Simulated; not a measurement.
**Si(111) with SiH2F on 25 % of the top atoms and H on the rest: bands and core levels**

What would XPS and angle-resolved spectra of Si(111) with SiH2F on 25 % of the top atoms and H on the rest look like?

Calculated with an electronic-structure code; DFT, PBE, plane-wave PAW, default files, scalar-relativistic.

## (1) The starting structure

The cell holds 35 atoms: 1 F, 9 H and 25 Si. Its edges and angles: a = 7.679 Å, b = 7.679 Å, c = 25.218 Å, α = 90.0°, β = 90.0°, γ = 60.0°. It derives from Si. How the cell was made: terminated face; group: SiH2F; share of top atoms: 0.25; rest: H; oxygen in back bonds: 0; lower face: H. Regions: ad, 7 atoms (1 Si, 1 F and 5 H); L1, 4 atoms (4 Si); L2, 4 atoms (4 Si); L3, 4 atoms (4 Si); mid, 4 atoms (4 Si); rest, 12 atoms (8 Si and 4 H). Vacuum lies along c.

## (2) Bands by layer

The main run: bands along the zone's path, each state's share in the top and middle regions, the DOS and the planar potential. The cell holds 4 small cells, so the bands are unfolded.

Contents of input.yaml:

```yaml
crystal:
  lattice:
    - [7.6791796437, 0.0, 0.0]
    - [3.8395898218, 6.6503646517, 0.0]
    - [0.0, 0.0, 25.2181769138]
  atoms:
    - { symbol: F, position: [0.1053853952, 0.1103437249, 0.7341307273] }
    - { symbol: H, position: [0.7843506487, 0.0978275192, 0.7312890671] }
    - { symbol: H, position: [0.1050677101, 0.7830433393, 0.7311829165] }
    - { symbol: Si, position: [-0.0052108185, -0.0063299044, 0.7105053022] }
    - { symbol: H, position: [0.5003304457, -0.0010204537, 0.6758085051] }
    - { symbol: H, position: [-0.0010929191, 0.500689729, 0.6758280238] }
    - { symbol: H, position: [0.5002439968, 0.5000543818, 0.6758166693] }
    - { symbol: Si, position: [-0.0001158723, -2.1002e-05, 0.6170458083] }
    - { symbol: Si, position: [0.4999479055, -0.0002339867, 0.6162105411] }
    - { symbol: Si, position: [-0.0003244941, 0.5000392856, 0.61622869] }
    - { symbol: Si, position: [0.499640511, 0.4998576147, 0.6161776068] }
    - { symbol: Si, position: [0.8331377808, 0.3331417648, 0.5856239466] }
    - { symbol: Si, position: [0.3330181882, 0.3331163261, 0.5856366666] }
    - { symbol: Si, position: [0.8332709322, 0.8333318802, 0.5854396611] }
    - { symbol: Si, position: [0.3329866411, 0.8333093359, 0.5855820858] }
    - { symbol: Si, position: [0.8333594107, 0.3331977888, 0.4919108073] }
    - { symbol: Si, position: [0.3332463635, 0.3332914003, 0.4919401916] }
    - { symbol: Si, position: [0.8334014297, 0.8334625353, 0.4917883178] }
    - { symbol: Si, position: [0.3331827395, 0.8333621976, 0.4918870764] }
    - { symbol: Si, position: [0.1666445572, 0.1666569083, 0.4601806744] }
    - { symbol: Si, position: [0.666504137, 0.1668049087, 0.4601634664] }
    - { symbol: Si, position: [0.166744976, 0.6665337729, 0.4601596015] }
    - { symbol: Si, position: [0.666647962, 0.6666478299, 0.4602364571] }
    - { symbol: Si, position: [0.166666667, 0.166666667, 0.366551199] }
    - { symbol: Si, position: [0.666666667, 0.166666667, 0.366551199] }
    - { symbol: Si, position: [0.166666667, 0.666666667, 0.366551199] }
    - { symbol: Si, position: [0.666666667, 0.666666667, 0.366551199] }
    - { symbol: Si, position: [0.0, 0.0, 0.335472307] }
    - { symbol: Si, position: [0.5, 0.0, 0.335472307] }
    - { symbol: Si, position: [0.0, 0.5, 0.335472307] }
    - { symbol: Si, position: [0.5, 0.5, 0.335472307] }
    - { symbol: H, position: [0.0, 0.0, 0.277577559] }
    - { symbol: H, position: [0.5, 0.0, 0.277577559] }
    - { symbol: H, position: [0.0, 0.5, 0.277577559] }
    - { symbol: H, position: [0.5, 0.5, 0.277577559] }
kpoints:
  mp_grid: { grid: [3, 3, 1] }
scf:
  occupations: { method: fermi_dirac, width: 0.02 }
  n_extra_bands: 38
hamiltonian:
  xc: pbe
  pseudopotentials: { kind: paw }
output:
  forces: true
  write_potential: true
  volumetric_format: []
  dos:
    projected:
      site_lists:
        adsorbate: [3, 0, 1, 2, 4, 5, 6]
        layer_1: [7, 8, 9, 10]
        layer_2: [11, 12, 13, 14]
        layer_3: [15, 16, 17, 18]
        middle: [19, 20, 21, 22]
        other_layers: [23, 24, 25, 26, 27, 28, 29, 30, 31, 32, 33, 34]
    de: 0.05
    e_range: [-30, 12]
    method: { smearing: { sigma: 0.12, scheme: gaussian } }
  eigenstates:
    kpoints:
      - [0.33333333, -0.33333333, 0.0]
      - [0.25, -0.375, 0.0]
      - [0.16666667, -0.41666667, 0.0]
      - [0.08333333, -0.45833333, 0.0]
      - [0.0, 0.5, 0.0]
      - [-0.08333333, 0.45833333, 0.0]
      # [... 29 more points ...]
      - [0.25, 0.5, 0.0]
      - [0.29166667, -0.41666667, 0.0]
    e_range: [-8.0, 6.0]
    unfold:
      supercell_matrix: [[2, 0, 0], [0, 2, 0], [0, 0, 1]]
      layers:
        axis: 3
        edges: [0.118962, 0.357654, 0.418151, 0.593557, 0.646428, 0.892743]
efield:
  axis: 3
  dipole_correction: true
```

The run is started by

```console
$ dft run input.yaml --threads 4 --pin off --max-ram 11264MiB --backend cpu --events-out ev --progress --plain --runs-dir out
```

Numbers of over 12 decimals in the logs are rounded to 6 here.

Output:

```text
scf.n_extra_bands = 38 over 58 filled bands (N_el = 116.0): the run solves 96 bands
Engine: dft, aarch64-unknown-linux-gnu
Pseudopotentials: kind: paw
Pseudopotential: F, paw, valence charge 7, recommended cutoff 420 eV (normal), F.paw
Pseudopotential: H, paw, valence charge 1, recommended cutoff 420 eV (normal), H.paw
Pseudopotential: Si, paw, valence charge 4, recommended cutoff 420 eV (normal), Si.paw
Functional definition: PBE
  parameter kappa = 0.804
  parameter beta = 0.066725
  exchange = pbe_x(kappa = kappa, mu = beta*pi^2/3)
  correlation = pbe_c(beta = beta)
Crystal: 35 atoms, lattice volume = 1287.876 Å³
Basis set: ecut = 420 eV, 25063 PW (Γ), exchange–correlation on 108×108×360 points (8 copies of the dense FFT grid, shifted against one another)
Bands: 96, of which v1, the nominal top of the filled ones, is band 58 counted from 1 (57 counted from 0)
Symmetry: 1 space group operations
Space group: P1 (ITA 1), of the structure as read, at distance tolerance 1.1e-4 Å
k-points: 5 of 9 (time reversal used)
Non-local potential: F, projectors of the file, l = 0: 2, l = 1: 2, l = 2: 1
Non-local potential: H, projectors of the file, l = 0: 2, l = 1: 1
Non-local potential: Si, projectors of the file, l = 0: 2, l = 1: 2, l = 2: 2
PAW form: soft (Blöchl's): semilocal exchange-correlation on the pseudo side does not see the compensation charge
PAW one-centre angular grid: F, 110 points (default); XC on 64 Gauss nodes
PAW one-centre angular grid: H, 110 points (default); XC on 64 Gauss nodes
PAW one-centre angular grid: Si, 110 points (default); XC on 64 Gauss nodes
Initial density: superposition of atomic densities (neutral atoms: chi_scale 0, normalization atom), corrected by the library's trained network
Initial wavefunctions: pseudopotential atomic-orbital guess
Functional: x = pbe(κ = 0.804, μ = 0.219515), c = pbe(β = 0.066725)
SCF iter   1: F=—  HF=-16846.455777 eV  |F-HF|=—  |Δ(HF+E_count)|=         —  Δρ=2.01e-3  dr2=4.16e-1  ethr=1.77e-3  p=-0.182 e·Å  D=-2.56e-2 V/Å  ΔV_dip=0.65 eV  dr2_dipole=1.42e-2  V_vac-E_F(+/−)=4.37/3.72 eV  ⟨swp⟩=8.4  Hψ=2737  notcnv=0  defer=35
efield: sawtooth ramp at fractional position 0.9559 (placed from the atoms, in the widest stretch of the axis that holds none; the zero of the levels goes with the place), width 0.1000; the density the first Hamiltonian is built on has a dipole p = -0.182 e·Å; the dipole correction subtracts the counter field D = -2.56e-2 V/Å, which shifts the + side's vacuum level by +0.65 eV against the − side's; the planar-averaged density in the ramp window peaks in size at 2.5e-5 e/Å³
preconditioner: auto → Resta (q_TF=auto, 1.827 Å⁻¹)  ε∞=2.7  [insulator: Δε(μ)=1.145 eV  Ē_g=8.568 eV  σ=0.020 eV  W_gap=1.00  n_scr=134 (ndim 8)  ℏωp=11.0 eV  f_vac=0.497  D(μ)=0.00/eV (n_scr^D=0)  ε∞_Penn≈2.7  vacuum switching on, ρ_ref=5.3e-3 e/Å³]
SCF iter   2: F=—  HF=-16846.401392 eV  |F-HF|=—  |Δ(HF+E_count)|=   5.44e-2  Δρ=9.00e-4  dr2=5.15e-2  ethr=3.59e-4  p=-0.091 e·Å  D=-1.28e-2 V/Å  ΔV_dip=0.32 eV  dr2_dipole=4.30e-3  V_vac-E_F(+/−)=4.52/4.20 eV  ⟨swp⟩=3.2  Hψ=630  notcnv=0  defer=157
SCF iter   3: F=—  HF=-16846.396002 eV  |F-HF|=—  |Δ(HF+E_count)|=   5.39e-3  Δρ=4.10e-4  dr2=3.57e-3  ethr=4.44e-5  p=-0.125 e·Å  D=-1.75e-2 V/Å  ΔV_dip=0.44 eV  dr2_dipole=9.87e-4  V_vac-E_F(+/−)=4.52/4.07 eV  ⟨swp⟩=2.8  Hψ=511  notcnv=0  defer=157
SCF iter   4: F=—  HF=-16846.397252 eV  |F-HF|=—  |Δ(HF+E_count)|=   1.25e-3  Δρ=2.31e-4  dr2=2.32e-3  ethr=3.08e-6  p=-0.099 e·Å  D=-1.39e-2 V/Å  ΔV_dip=0.35 eV  dr2_dipole=5.55e-4  V_vac-E_F(+/−)=4.47/4.12 eV  ⟨swp⟩=2.0  Hψ=587  notcnv=0  defer=157
SCF iter   5: F=—  HF=-16846.397560 eV  |F-HF|=—  |Δ(HF+E_count)|=   3.08e-4  Δρ=6.13e-5  dr2=6.42e-5  ethr=2.00e-6  p=-0.105 e·Å  D=-1.48e-2 V/Å  ΔV_dip=0.37 eV  dr2_dipole=7.70e-6  V_vac-E_F(+/−)=4.50/4.12 eV  ⟨swp⟩=2.2  Hψ=455  notcnv=0  defer=157
SCF iter   6: F=—  HF=-16846.397617 eV  |F-HF|=—  |Δ(HF+E_count)|=   5.67e-5  Δρ=2.70e-5  dr2=1.06e-5  ethr=5.54e-8  p=-0.103 e·Å  D=-1.45e-2 V/Å  ΔV_dip=0.36 eV  dr2_dipole=1.31e-7  V_vac-E_F(+/−)=4.49/4.13 eV  ⟨swp⟩=2.0  Hψ=770  notcnv=0  defer=157
SCF iter   7: F=—  HF=-16846.397625 eV  |F-HF|=—  |Δ(HF+E_count)|=   8.03e-6  Δρ=1.45e-5  dr2=1.84e-6  ethr=9.16e-9  p=-0.103 e·Å  D=-1.45e-2 V/Å  ΔV_dip=0.37 eV  dr2_dipole=1.19e-10  V_vac-E_F(+/−)=4.49/4.13 eV  ⟨swp⟩=2.0  Hψ=603  notcnv=0  defer=157
SCF iter   8: F=—  HF=-16846.397626 eV  |F-HF|=—  |Δ(HF+E_count)|=   9.90e-7  Δρ=3.75e-6  dr2=1.40e-7  ethr=1.59e-9  p=-0.103 e·Å  D=-1.45e-2 V/Å  ΔV_dip=0.37 eV  dr2_dipole=7.18e-10  V_vac-E_F(+/−)=4.49/4.13 eV  ⟨swp⟩=2.0  Hψ=598  notcnv=0  defer=157
SCF iter   9: F=-16846.397626 eV  HF=-16846.397626 eV  |F-HF|=1.19e-8  |Δ(HF+E_count)|=   1.17e-7  Δρ=1.13e-6  dr2=1.71e-8  ethr=8.62e-11  p=-0.103 e·Å  D=-1.45e-2 V/Å  ΔV_dip=0.36 eV  dr2_dipole=7.57e-13  V_vac-E_F(+/−)=4.49/4.13 eV  ⟨swp⟩=22.8  Hψ=4752  notcnv=0
SCF 1 converged in 9 iterations: F = -16846.397626 eV  dr2 = 1.71e-8
  greatest PAW one-centre occupation: 0.932 electrons in one spin orbital (limit 2), on the F atom at site 0 (counted from 0), in its partial waves of l = 0
NSCF: frozen V_eff on 37 k-points
efield: sawtooth ramp at fractional position 0.9559 (kept from the solve that this one continues, or follows in the run), width 0.1000; the density the first Hamiltonian is built on has a dipole p = -0.103 e·Å; the dipole correction subtracts the counter field D = -1.45e-2 V/Å, which shifts the + side's vacuum level by +0.36 eV against the − side's; the planar-averaged density in the ramp window peaks in size at 8.3e-7 e/Å³
WARN: The output density's exchange-correlation potential varies sharply where the density is thin. Do not read a vacuum level from v_tot or v_xc, or from such a field of the output density. On a cell that repeats whose density bears no net charge and no dipole along the vacuum's axis use v_es (v_loc + v_h of the components); under efield.dipole_correction with no amplitude use v_es + v_field, which holds any externa [...]
SCF converged after 9 iterations
Free energy (F): -16846.397626 eV
Harris-Foulkes:  -16846.397626 eV  (|F-HF|=1.19e-8)
Internal energy: -16846.397626 eV  (E = F + TS)
E sigma→0 (E₀):  -16846.397626 eV
Fermi energy:    0.146617 eV
Dipole field:    D = -0.014472 V/Å  (p = -0.103001 e·Å, saw-weighted, corrected)
Work function:   Φ+ = 4.4950 eV   Φ− = 4.1300 eV
Levels:          The Fermi level and band energies are counted from a zero that moves with the ramp; work functions are not
--- Per-component energies (eV) ---
  E_band       = -664.532260
  E_kinetic    = 1337.739942
  E_local      = -31011.487657  (includes V_loc(G=0)·N_el)
  E_nonlocal   = 736.859163
  E_hartree    = 14889.310192
  E_xc         = -1537.461380
  E_vxc        = -1370.831415  (∫ρ·V_xc dr)
  E_paw        = -13026.391396  (= ΣΔE_a)
  E_vpaw       = -135.282360  (= ΣTr[D̂ρ^β])
  E_aug_tail   = -0.009015  (compensation charges beyond the density's cutoff)
  E_efield     = 0.000745  (sawtooth field / dipole correction)
  E_vefield    = -0.144742  (∫n·V_field dr)
  E_ewald      = 11765.041780
  E_smearing   = -0.000000  (= −TS)
  E_closure    = -0.000000  (closes the sum)
  Σ components = -16846.397626   (vs F -16846.397626, Δ=0.00e0)
--- Forces (eV/Å), atoms counted from 1 ---
  atom   1  F     -0.01230687    -0.00740115    -0.00174532
  atom   2  H      0.00784427    -0.00097842    -0.00087376
  atom   3  H      0.00078693     0.01781406    -0.00690359
  atom   4  Si     0.00938404    -0.00278242     0.01592226
  atom   5  H      0.00156406     0.00175547    -0.00100071
  atom   6  H      0.00208046    -0.00013257    -0.00215391
  atom   7  H     -0.00451666    -0.00071997    -0.00163389
  atom   8  Si    -0.00600244    -0.00627617    -0.00415081
  atom   9  Si    -0.00081401    -0.00414076     0.00069891
  atom  10  Si    -0.00235181     0.00304761     0.00154255
  atom  11  Si     0.00558574     0.00023331     0.00151692
  atom  12  Si    -0.00015976     0.00168104    -0.00445712
  atom  13  Si     0.00030425     0.00082057     0.00588921
  atom  14  Si    -0.00218262    -0.00161260    -0.00027091
  atom  15  Si     0.00229575    -0.00067555    -0.00166531
  atom  16  Si     0.00001329    -0.00103990     0.00105092
  atom  17  Si     0.00048849     0.00009655    -0.00005746
  atom  18  Si     0.00100214     0.00059897     0.00000975
  atom  19  Si    -0.00087399    -0.00029782     0.00014318
  atom  20  Si    -0.00079234     0.00027439    -0.00052783
  atom  21  Si     0.00077115    -0.00041272    -0.00017082
  atom  22  Si     0.00036477     0.00113567    -0.00010798
  atom  23  Si    -0.00033061    -0.00036480    -0.00228075
  atom  24  Si    -0.00049706     0.00022313    -0.07276603
  atom  25  Si    -0.00153042     0.00278093    -0.07582629
  atom  26  Si     0.00084462    -0.00259408    -0.07658117
  atom  27  Si    -0.00084750    -0.00094920    -0.06491734
  atom  28  Si     0.00035506     0.00010834     0.85170217
  atom  29  Si     0.00041675     0.00187652     0.85091113
  atom  30  Si     0.00187973    -0.00051946     0.85033706
  atom  31  Si    -0.00209978    -0.00132815     0.84851779
  atom  32  H     -0.00040878    -0.00017643    -0.77708019
  atom  33  H     -0.00026580    -0.00032599    -0.77755301
  atom  34  H     -0.00044292    -0.00009318    -0.77761271
  atom  35  H      0.00045474     0.00038346    -0.77786891
  max |Σ_I F_I| component: 3.60e-5 eV/Å
--- Band table (eV; the first three rows and the last of 5) ---
  k-point 0: bands = [... 54 lower, -0.8637, -0.8609, -0.4170, -0.4154, 0.7137, 0.7154, 0.7254, 1.1537, ... 34 higher]
  k-point 1: bands = [... 54 lower, -1.5346, -1.4559, -1.3625, -0.8167, 0.8580, 1.4629, 1.4961, 1.5669, ... 34 higher]
  k-point 2: bands = [... 54 lower, -1.5347, -1.4560, -1.3625, -0.8168, 0.8583, 1.4616, 1.4958, 1.5667, ... 34 higher]
  k-point 4: bands = [... 54 lower, -2.3354, -1.5905, -1.5678, -1.4478, 1.9161, 2.0126, 2.0594, 2.1949, ... 34 higher]
```

It took 6 min on 4 threads of Arm Neoverse V1, shared host; peak memory 4.9 GiB; 24 min of CPU time.

This step gave:

```
free energy                                                         : -16846.3976 eV
Fermi energy                                                        : 0.1466 eV
symmetry operations                                                 : 1
gap on the k-mesh                                                   : 1.129 eV
zero of energy                                                      : valence-band maximum
share of occupied states in no projected shell                      : 0.0119 of the occupied states in the window
ionisation potential, upper face                                    : 5.057 eV
upper vacuum level less the lowest empty level (Kohn–Sham affinity) : 3.928 eV
ionisation potential, lower face                                    : 4.692 eV
```

A(k,E), total over k along the path and E. Zero: valence-band maximum.

Ten even steps from '_' (0.0 eV⁻¹) to '@' (7.5 eV⁻¹), each cell a mean:
```
....--====++--==++**::::::::::==**==--::::::::......::==--..
------==******++::--**--::--==##**==------::::::..__::------
__....::--++**********@@@@@@##++----::::::::::::--==--::..__
__..::....__..::====++++++++++==--..::............::++::____
++==::::----------==++==--====--::::::--::______::--..::==++
........______________::--::....::::::::--====----::::::....
__________________________________..::::....::----..________
__________________________________________......____________
________________________..__________________________________
__________________..--==**++--::..__________________________
______________..::--++****##**==::::::..____________________
________......--==++==--..::==++======----::::::..__________
....::..__..====::--::______..::::::::------====----::::....
--::::::==++--::--::__________..::::::::::::::::::::::::----
::::::====::..--::..____________..--::..::::::::--====--::::
--====--::----::::................::--::::::::::::::--====--
====----::......__________________......::::::::::::::--====
__________....______________________....____________________
________..................................__________________
....::::::::::......::::::::::......::::::::................
----::::............................::....::::--------------
....__......__________________________..............__......
```
Columns: k along the path (Å⁻¹) from 0 to 2.58; rows upwards: E (eV) from -7.14 to 5.03.

A(k,E), top over k along the path and E. Zero: valence-band maximum.

Ten even steps from '0' (0.01 eV⁻¹) to '9' (0.97 eV⁻¹), each cell a mean:
```
234333345656666666543333334432
654444433465665553333222112346
222234444333333223222333343222
012211112222222221211222223210
432222222221111111111000011234
112110000000100001111211111111
000000000000000000000011100000
000000000000000000000000000000
000000000000000000000000000000
000000000000000000000000000000
000000010111111100000000000000
000011011111111112111000000000
011100111100000001001111111110
112222211100000111221100111111
433322121122222222222222222334
554444434445454444445677776555
222221111000000001112222222322
111111111111111111111111111111
111122233322322233222222221122
888899999999999999999888887888
122222333333333333322222222221
000011000011111000011100000000
```
Columns: k along the path (Å⁻¹) from 0 to 2.58; rows upwards: E (eV) from -7.14 to 5.03.

A(k,E), middle over k along the path and E. Zero: valence-band maximum.

Ten even steps from '_' (0.02 eV⁻¹) to '@' (2.87 eV⁻¹), each cell a mean:
```
....--++--==----++**....____..--++::..................--::..
::::::--######**::..++::....--**++==------------..__::--::::
______..--++****####**@@@@@@%%**====--::::::::::--++----____
__..::::..__..::====**##**##**++--..::............::**--____
**++----====++++++****++====++==::::::--::..____::--::--++**
....::....____________::==--....----::::--++==------::::::..
__________________________________..--::::::----==::________
________________________________________..::::::____________
________________________....________________________________
__________________..--++**++==::..__________________________
______________::--==++##@@%%**--::::::::____________________
________::::::--++**++++::--**##++==----------::::__________
..::::::__..====------______..::--====------------==--::::..
==------++**==::----__________::::::::::====------::::--====
::::--==--::..--::______________::::....::::----==++==--::::
..::----::::::::::................::::..............----::::
====--::....::::__________________..::................--====
..________::..______________________..::__________________..
________::..__________________________..::__________________
____::::....__________________________....::..______________
====::......................................--==============
....__..::..__________________________..::..................
```
Columns: k along the path (Å⁻¹) from 0 to 2.58; rows upwards: E (eV) from -7.14 to 5.03.

(Continued in part 2 of 3.)

[Logs are printed without paths, hosts, clocks, repeated set-up lines and the standing remarks that a program may print on its own settings, such as how far it seeks lower states.]

[Hosts, paths, dates, database ids (printed as entryN), source tags and the programs' standing remarks are cut or masked in the printed files.]

[Maps of the electrostatic potential energy from the program leave out the sawtooth potential of an applied field or a dipole correction, so their vacuum need not be flat; work functions include it.]
